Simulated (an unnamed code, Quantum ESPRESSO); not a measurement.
# STM maps of 1T-ZrS2, 1 layer, part 4 of 4

What would a tunnelling microscope show on 1T-ZrS2, 1 layer at either bias?

Quantum ESPRESSO 7.5; plane-wave DFT, PBE, GBRV ultrasoft pseudopotentials; geometry and cross-check by the unnamed code with PAW datasets.

So far. Step 2 (Geometry from the unnamed code): The relaxation lowers the energy by 55 meV an atom. Step 4 (Potential by pp.x): The vacuum is flat to 0.1 meV/Å, so its level is well defined. Inside the slab the curve depends on the local part of the pseudopotentials; only the vacuum level has a meaning of its own.

## 9. States from 0 to 2.2 eV

File ildos3.in:

```
&inputpp
  prefix = 'nscf'
  outdir = './out'
  filplot = 'ildos3.dat'
  plot_num = 10
  emin = -1.8278
  emax = 0.3722
/
```

Command:

```console
OMP_NUM_THREADS=1 mpirun -n 2 pp.x -in ildos3.in > ildos3.out
```

Read from the output:

- corrugation, 0 to 2.2 eV, current set at 2.5 Å: 0.7121 Å
- corrugation, 0 to 2.2 eV, current set at 3.5 Å: 0.5431 Å
- decay constant κ of the states from 0 to 2.2 eV (the density falls as exp(−2κz)): 1.180 Å⁻¹

Window 0 to 2.2 eV. Planar mean of the window's density against height over the top atom:

| height over the top atom (Å) | planar mean of the window's density (e/Å³) |
| --- | --- |
| 1.50 | 0.00290 |
| 1.70 | 0.00177 |
| 1.90 | 0.00108 |
| 2.10 | 6.6e-4 |
| 2.30 | 4.1e-4 |
| 2.50 | 2.5e-4 |
| 2.70 | 1.6e-4 |
| 2.90 | 9.8e-5 |
| 3.10 | 6.1e-5 |
| 3.30 | 3.8e-5 |
| 3.50 | 2.4e-5 |
| 3.70 | 1.5e-5 |
| 3.90 | 9.5e-6 |
| 4.10 | 6.0e-6 |
| 4.30 | 3.7e-6 |
| 4.50 | 2.2e-6 |
| 4.70 | 1.3e-6 |
| 4.90 | 9.1e-7 |

Tip height over the top atom over a1 and a2. Window 0 to 2.2 eV about the Fermi level; constant current, set by the mean density at 2.5 Å.

Ten even steps from '_' (2.09 Å) to '@' (2.80 Å), each cell a mean:
```
______..::::--====++******##########******++++==----::....______
____..::----==++****####################****++++==--::....______
....::--==++++**####%%%%%%%%%%%%%%%%######**++++==--::..________
::::--==++****####%%%%@@@@@@@@@@%%%%%%####**++++==--::....____..
----==++**####%%%%@@@@@@@@@@@@@@@@%%%%####**++==----::........::
==++++**####%%%%@@@@@@@@@@@@@@@@@@%%%%####**++==--::::......::--
==++**####%%%%@@@@@@@@@@@@@@@@@@%%%%####**++====--::::..::::--==
++**####%%%%@@@@@@@@@@@@@@@@@@@@%%%%##****++==--::::....::--====
****##%%%%%%@@@@@@@@@@@@@@@@%%%%%%##****++==----::::..::----==++
**####%%%%%%@@@@@@@@@@@@@@%%%%####****++==----::::::::::--==++++
**####%%%%%%@@@@@@@@@@%%%%%%####****++==----::::::::::::--==++++
****####%%%%%%%%%%%%%%%%####****++++==--::::......::::----==++++
****####################****++++====--::::........::::----==++++
++********####**********++++====--::::::..........::::----==++++
++++++++********++++++======----::::..............::::::--======
======++++++++========------::::::................::::::------==
--------------------::::::::::::::........::....::::::::::::::--
::::::::::::::::::::::....::::::::::::::::::::::::::....::::::::
......................::::::::----------------::::::............
____________......::::::----================----::::::......____
____________....::::--======++++++++++++++====----::::....______
__________..::::--====++++++************++++====----::..________
```
Columns: a1 from 0 to 0.969; rows upwards: a2 from 0 to 0.969.

## 10. Cross-check with the unnamed code

A second code with its own PAW datasets, on the same atoms.

Level of this step: plane-wave DFT, PBE, unnamed-code PAW (unnamed code).

File input.yaml:

```yaml
crystal:
  lattice:
    - [3.68, 0.0, 0.0]
    - [-1.84, 3.1869734859, 0.0]
    - [0.0, 0.0, 19.1508041302]
  atoms:
    - { symbol: S, position: [0.6666666667, 0.3333333333, 0.4242448071] }
    - { symbol: Zr, position: [0.0, 0.0, 0.5] }
    - { symbol: S, position: [0.3333333333, 0.6666666667, 0.5757551929] }
kpoints:
  mp_grid: { grid: [18, 18, 1] }
hamiltonian:
  xc: pbe
scf:
  occupations: { method: fermi_dirac, width: 0.05 }
  convergence: { dr2_threshold: 1.0e-08 }
output:
  band_densities:
    - { e_range: [-1.0, 0.0] }
    - { e_range: [0.0, 1.0] }
    - { e_range: [-0.3, 0.0] }
    - { e_range: [0.0, 2.2] }
  write_potential: true
  write_density: true
  volumetric_format: npy
```

Command:

```console
dft run input.yaml --threads 2 --pin off --max-ram 4096MiB --backend cpu --events-out ev --progress --plain --runs-dir out
```

Numbers of over 12 decimals in the logs are rounded to 6 here.

Log:

```text
[...]
Crystal: 3 atoms, lattice volume = 224.602 Å³
Basis set: ecut = 420 eV, 4409 PW (Γ)
Bands: 16, of which v1, the nominal top of the filled ones, is band 12 counted from 1 (11 counted from 0)
Symmetry: 12 space group operations
[...]
k-points: 37 of 324
[...]
SCF iter   1: F=—  HF=-5992.643294 eV  |F-HF|=—  |Δ(HF+E_count)|=         —  Δρ=8.91e-4  dr2=2.50e-3  ethr=1.77e-3  ⟨swp⟩=7.3  Hψ=3746  notcnv=0
[...]
SCF iter   7: F=-5992.645479 eV  HF=-5992.645479 eV  |F-HF|=2.50e-9  |Δ(HF+E_count)|=   9.26e-7  Δρ=1.44e-6  dr2=6.52e-9  ethr=4.17e-11  ⟨swp⟩=3.8  Hψ=2318  notcnv=0
SCF 1 converged in 7 iterations: F = -5992.645479 eV  dr2 = 6.52e-9
[...]
NSCF: frozen V_eff on 15 k-points
WARN: The output density's exchange-correlation potential varies sharply where the density is thin. Do not read a vacuum level from v_tot or v_xc, or from such a field of the output density. On a cell that repeats whose density bears no net charge and no dipole along the vacuum's axis use v_es (v_loc + v_h of the components); under efield.dipole_correction with no amplitude use v_es + v_field, which holds any externa [...]
SCF converged after 7 iterations
Free energy (F): -5992.645479 eV
[...]
Internal energy: -5992.645479 eV  (E = F + TS)
E sigma→0 (E₀):  -5992.645479 eV
Entropy (-TS):   -0.000000 eV (-0.000 meV/atom)
Fermi energy:    -1.838607 eV
[...]
--- Band table (eV; the first three rows and the last of 37) ---
  k-point 0: bands = [... 8 lower, -4.9983, -3.2005, -2.4007, -2.4007, -0.7102, -0.7102, 0.2235, 2.8230]
  k-point 1: bands = [... 8 lower, -4.9789, -3.1210, -2.6224, -2.4972, -0.6646, -0.5936, 0.2665, 2.6289]
  k-point 2: bands = [... 8 lower, -4.9251, -3.1487, -2.9398, -2.7174, -0.6346, -0.3168, 0.3931, 2.3050]
  k-point 36: bands = [... 8 lower, -5.4474, -4.1669, -4.1669, -3.9217, -0.0052, 0.7665, 0.7665, 2.9024]
--- Band densities, each state counted as filled ---
  window                                       electrons  max residual (eV)  cut levels
  e_range: [-1, 0]                              0.567901             2.0e-5           0
  e_range: [0, 1]                               0.500000             4.5e-4           0
  e_range: [-0.3, 0]                            0.000000                  -           0
  e_range: [0, 2.2]                             2.827160             4.5e-4           0
```

Wall time 10 s (2 threads); peak memory 0.52 GiB.

Read from the output:

- free energy: -5992.6455 eV
- Fermi energy: -1.839 eV
- corrugation, -1 to 0 eV, current set at 2.5 Å: 0.7222 Å
- corrugation, -1 to 0 eV, current set at 3.5 Å: 0.2818 Å
- decay constant κ of the states from -1 to 0 eV (the density falls as exp(−2κz)): 1.370 Å⁻¹
- apparent barrier height (κ/0.512)², -1 to 0 eV: 7.155 eV
- corrugation, 0 to 1 eV, current set at 2.5 Å: 0.7589 Å
- corrugation, 0 to 1 eV, current set at 3.5 Å: 0.5953 Å
- decay constant κ of the states from 0 to 1 eV (the density falls as exp(−2κz)): 1.365 Å⁻¹
- apparent barrier height (κ/0.512)², 0 to 1 eV: 7.098 eV
- corrugation, 0 to 2.2 eV, current set at 2.5 Å: 0.7199 Å
- corrugation, 0 to 2.2 eV, current set at 3.5 Å: 0.3578 Å
- decay constant κ of the states from 0 to 2.2 eV (the density falls as exp(−2κz)): 1.136 Å⁻¹
- apparent barrier height (κ/0.512)², 0 to 2.2 eV: 4.921 eV

Tip height over the top atom over a1 and a2. Window -1 to 0 eV about the Fermi level; constant current, set by the mean density at 2.5 Å.

Ten even steps from '0' (2.05 Å) to '9' (2.78 Å):
```
0012345667777777665432100
0123456777888877765432100
1234567788888887765432111
2345677889999887765432111
3456788999999988765432222
4567789999999987765432223
5677899999999987765432234
5678899999999887654322234
6778999999999877654322345
6788999999998876543222345
6788999999988765432222345
6788999999887665432123456
6788899988876654321123456
6778888887766543210123456
6777787777655432100123455
6677777766544321000123445
5666666655433210000123345
5555555544322100000122344
4444444433221111111122334
3333333322222222222222233
2222222222223333332222222
1111122223334444433322221
0001122334445555444332211
0001123445556665554432110
0001234556666666655432100
```
Columns: a1 from 0 to 0.96; rows upwards: a2 from 0 to 0.96.

Tip height over the top atom over a1 and a2. Window -1 to 0 eV about the Fermi level; constant current, set by the mean density at 3.5 Å.

Values in Å, 12 rows by 16 columns, each cell a mean:
```
3.38 3.40 3.44 3.48 3.51 3.54 3.56 3.57 3.57 3.55 3.53 3.50 3.46 3.42 3.39 3.38
3.42 3.45 3.49 3.53 3.57 3.59 3.61 3.61 3.60 3.58 3.55 3.51 3.46 3.42 3.40 3.39
3.46 3.50 3.55 3.58 3.61 3.63 3.64 3.63 3.61 3.58 3.55 3.50 3.46 3.42 3.41 3.42
3.50 3.54 3.58 3.62 3.64 3.65 3.65 3.63 3.61 3.57 3.53 3.48 3.44 3.42 3.42 3.45
3.53 3.57 3.60 3.63 3.64 3.64 3.64 3.61 3.58 3.54 3.49 3.45 3.42 3.42 3.44 3.48
3.54 3.57 3.60 3.62 3.63 3.62 3.60 3.57 3.54 3.49 3.45 3.42 3.41 3.42 3.45 3.49
3.53 3.56 3.58 3.59 3.59 3.57 3.55 3.52 3.48 3.44 3.41 3.39 3.39 3.42 3.45 3.49
3.51 3.53 3.54 3.54 3.53 3.52 3.49 3.46 3.43 3.40 3.38 3.38 3.39 3.42 3.45 3.48
3.47 3.48 3.49 3.48 3.47 3.46 3.44 3.42 3.40 3.39 3.38 3.39 3.40 3.42 3.44 3.46
3.43 3.43 3.43 3.43 3.43 3.42 3.42 3.41 3.41 3.41 3.41 3.41 3.41 3.42 3.42 3.43
3.39 3.39 3.40 3.40 3.42 3.43 3.44 3.45 3.46 3.46 3.45 3.44 3.43 3.42 3.41 3.40
3.37 3.38 3.40 3.42 3.45 3.48 3.50 3.51 3.51 3.51 3.50 3.48 3.45 3.42 3.40 3.38
```
Columns: a1 from 0 to 0.96; rows upwards: a2 from 0 to 0.96.

## 11. SCF with pw.x, with ecutwfc = 50, ecutrho = 400 and nosym = True

How much does a setting matter? One run is repeated with a change.

Level of this step: plane-wave DFT, PBE, GBRV ultrasoft pseudopotentials (Quantum ESPRESSO 7.5).

File scf.w0.in:

```
&control
  prefix = 'scf.w0'
  outdir = './out'
  pseudo_dir = './pseudo'
  calculation = 'scf'
  tprnfor = .true.
/
&system
  ibrav = 0
  nat = 3
  ntyp = 2
  ecutwfc = 50
  ecutrho = 400
  occupations = 'smearing'
  smearing = 'gaussian'
  degauss = 0.01
  nosym = .true.
/
&electrons
  conv_thr = 1e-07
  mixing_beta = 0.4
  electron_maxstep = 120
  mixing_mode = 'local-TF'
/
ATOMIC_SPECIES
  S   32.0600  s_pbe_v1.4.uspp.F.UPF
  Zr  91.2240  zr_pbe_v1.uspp.F.UPF
CELL_PARAMETERS angstrom
  3.67999999998456 0.00000000000000 0.00000000000000
  -1.83999999999228 3.18697348591337 0.00000000000000
  0.00000000000000 0.00000000000000 19.15080413020000
ATOMIC_POSITIONS crystal
  S   0.666666666667 0.333333333333 0.424244807058
  Zr  0.000000000000 0.000000000000 0.500000000000
  S   0.333333333333 0.666666666667 0.575755192942
K_POINTS automatic
  12 12 1 0 0 0
```

Command:

```console
OMP_NUM_THREADS=1 mpirun -n 2 pw.x -nk 2 -in scf.w0.in > scf.w0.out
```

Log:

```text
[banner, memory and clock lines left out]
Program PWSCF v.7.5 starts
[citation notice left out]

[...]
bravais-lattice index     =            0
     lattice parameter (alat)  =       6.9542  a.u.
     unit-cell volume          =    1515.6883 (a.u.)^3
     number of atoms/cell      =            3
     number of atomic types    =            2
     number of electrons       =        24.00
     number of Kohn-Sham states=           16
     kinetic-energy cutoff     =      50.0000  Ry
     charge density cutoff     =     400.0000  Ry
     scf convergence threshold =      1.0E-07
     mixing beta               =       0.4000
     number of iterations used =            8  local-TF  mixing
     Exchange-correlation= SLA  PW   PBE  PBE
                           (   1   4   3   4   0   0   0)

[...]
PseudoPot. # 1 for S  read from file:
     ./pseudo/s_pbe_v1.4.uspp.F.UPF
     Pseudo is Ultrasoft + core correction, Zval =  6.0
     Generated by new atomic code, or converted to UPF format
     Using radial grid of  907 points,  6 beta functions with:
                l(1) =   0
                l(2) =   0
                l(3) =   1
                l(4) =   1
                l(5) =   2
                l(6) =   2
     Q(r) pseudized with  8 coefficients,  rinner =    1.300   1.300   1.300
                                                       1.300   1.300

     PseudoPot. # 2 for Zr read from file:
     ./pseudo/zr_pbe_v1.uspp.F.UPF
     Pseudo is Ultrasoft + core correction, Zval = 12.0
     Generated by new atomic code, or converted to UPF format
     Using radial grid of  887 points,  6 beta functions with:
                l(1) =   0
                l(2) =   0
                l(3) =   1
                l(4) =   1
                l(5) =   2
                l(6) =   2
     Q(r) pseudized with  6 coefficients,  rinner =    1.200   1.200   1.200
                                                       1.200   1.200

     atomic species   valence    mass     pseudopotential
     S                 6.00    32.06000     S ( 1.00)
     Zr               12.00    91.22400     Zr( 1.00)

     No symmetry found

[...]
number of k points=    74  Gaussian smearing, width (Ry)=  0.0100
[...]
Dense  grid:   204879 G-vectors     FFT dimensions: (  45,  45, 240)

     Smooth grid:    72439 G-vectors     FFT dimensions: (  32,  32, 180)

     Initial potential from superposition of free atoms

     starting charge      23.9978, renormalised to      24.0000

     negative rho (up, down):  6.071E-02 0.000E+00
     Starting wfcs are   21 randomized atomic wfcs

     Self-consistent Calculation

     iteration #  1     ecut=    50.00 Ry     beta= 0.40
     Davidson diagonalization with overlap
     ethr =  1.00E-02,  avg # of iterations =  2.7

     Threshold (ethr) on eigenvalues was too large:
     Diagonalizing with lowered threshold

     Davidson diagonalization with overlap
     ethr =  8.71E-04,  avg # of iterations =  1.6

     negative rho (up, down):  6.044E-02 0.000E+00

     total energy              =    -147.71054770 Ry
     estimated scf accuracy    <       0.21135080 Ry

     iteration #  2     ecut=    50.00 Ry     beta= 0.40
[...]
negative rho (up, down):  6.132E-02 0.000E+00

[...]
total energy              =    -147.67603442 Ry
     estimated scf accuracy    <       0.09279066 Ry

     iteration #  3     ecut=    50.00 Ry     beta= 0.40
[...]
negative rho (up, down):  6.280E-02 0.000E+00

[...]
total energy              =    -147.69345937 Ry
     estimated scf accuracy    <       0.01187753 Ry

     iteration #  4     ecut=    50.00 Ry     beta= 0.40
[...]
negative rho (up, down):  6.413E-02 0.000E+00

[...]
total energy              =    -147.69287882 Ry
     estimated scf accuracy    <       0.00684215 Ry

     iteration #  5     ecut=    50.00 Ry     beta= 0.40
[...]
negative rho (up, down):  6.237E-02 0.000E+00

[...]
total energy              =    -147.69362109 Ry
     estimated scf accuracy    <       0.00130474 Ry

     iteration #  6     ecut=    50.00 Ry     beta= 0.40
[...]
negative rho (up, down):  6.277E-02 0.000E+00

[...]
total energy              =    -147.69306446 Ry
     estimated scf accuracy    <       0.00625423 Ry

[...]
iteration # 10     ecut=    50.00 Ry     beta= 0.40
[...]
negative rho (up, down):  6.373E-02 0.000E+00

[...]
total energy              =    -147.69374024 Ry
     estimated scf accuracy    <       0.00001132 Ry

     iteration # 11     ecut=    50.00 Ry     beta= 0.40
[...]
negative rho (up, down):  6.333E-02 0.000E+00

[...]
total energy              =    -147.69374133 Ry
     estimated scf accuracy    <       0.00000257 Ry

     iteration # 12     ecut=    50.00 Ry     beta= 0.40
[...]
negative rho (up, down):  6.326E-02 0.000E+00

[...]
total energy              =    -147.69374240 Ry
     estimated scf accuracy    <       0.00000288 Ry

     iteration # 13     ecut=    50.00 Ry     beta= 0.40
[...]
negative rho (up, down):  6.327E-02 0.000E+00

[...]
End of self-consistent calculation

          k = 0.0000 0.0000 0.0000 (  9063 PWs)   bands (ev):

   -51.2831 -29.3376 -29.1897 -29.1897 -14.7386 -13.5974  -6.0474  -4.9796
    -4.9796  -3.1835  -2.3853  -2.3853  -0.6912  -0.6912   0.2406   2.8410

          k = 0.0000 0.0962 0.0000 (  9043 PWs)   bands (ev):

   -51.2819 -29.3339 -29.2070 -29.1934 -14.6691 -13.6082  -5.9606  -5.1231
    -4.9371  -3.0243  -2.8404  -2.5833  -0.6208  -0.4488   0.3380   2.4823

[...]
the Fermi energy is    -1.8101 ev

!    total energy              =    -147.69374292 Ry
     estimated scf accuracy    <       0.00000004 Ry
     smearing contrib. (-TS)   =      -0.00000000 Ry
     internal energy E=F+TS    =    -147.69374292 Ry

     The total energy is F=E-TS. E is the sum of the following terms:
     one-electron contribution =    -674.47454779 Ry
     hartree contribution      =     337.26689346 Ry
     xc contribution           =     -34.65554092 Ry
     ewald contribution        =     224.16945234 Ry

     convergence has been achieved in  13 iterations

     negative rho (up, down):  6.327E-02 0.000E+00

     Forces acting on atoms (cartesian axes, Ry/au):

     atom    1 type  1   force =    -0.00000026    0.00000004    0.00028176
     atom    2 type  2   force =    -0.00000065    0.00000102    0.00000087
     atom    3 type  1   force =     0.00000090   -0.00000106   -0.00028263

     Total force =     0.000399     Total SCF correction =     0.000422
     SCF correction compared to forces is large: reduce conv_thr to get better values

[...]
```

Beside the run it was changed from:

| quantity | this run | unchanged run | difference |
| --- | --- | --- | --- |
| free energy (eV) | -2009.476 | -2009.475 | -9.9e-4 |
| SCF iterations | 13 | 13 |  |

The free energy moves by -0.33 meV an atom.

## 12. Results

* corrugation, -1 to 0 eV, current set at 2.5 Å: 0.72 Å
* corrugation, -1 to 0 eV, current set at 3.5 Å: 0.29 Å
* corrugation, 0 to 1 eV, current set at 2.5 Å: 0.76 Å
* corrugation, 0 to 1 eV, current set at 3.5 Å: 0.72 Å
* corrugation, 0 to 2.2 eV, current set at 2.5 Å: 0.71 Å
* corrugation, 0 to 2.2 eV, current set at 3.5 Å: 0.54 Å

What this shows: The largest range of heights, 0.76 Å, belongs to the window 0 to 1 eV. For filled states (-1 to 0 eV) the brightest point lies 0.1 Å, in the plane, from a top S atom, and the map's contrast (largest over least) is 5.1. For empty states (0 to 1 eV) the brightest point lies 0.1 Å, in the plane, from a top S atom, and the map's contrast (largest over least) is 9.4. A free electron at the Fermi level would decay with κ = 0.512 √5.89 = 1.24 1/Å; the first window decays with 1.35 1/Å, as deeper states and momentum along the surface both add to κ. Corrugations from the two codes differ by at most 0.19 Å; the cause was not traced. The images are Tersoff-Hamann maps for an s-wave tip at heights below those of a real microscope, with no tip-induced band bending. The Fermi level lies inside the gap, where the smearing puts it; windows count from there.

[Logs are printed without paths, hosts, clocks, repeated set-up lines and the standing remarks that a program may print on its own settings, such as how far it seeks lower states.]

[Hosts, paths, dates, database ids (printed as entryN), source tags and the programs' standing remarks are cut or masked in the printed files.]

[Maps of the electrostatic potential energy from the unnamed code leave out the sawtooth potential of an applied field or a dipole correction, so their vacuum need not be flat; planar profiles and work functions include it.]
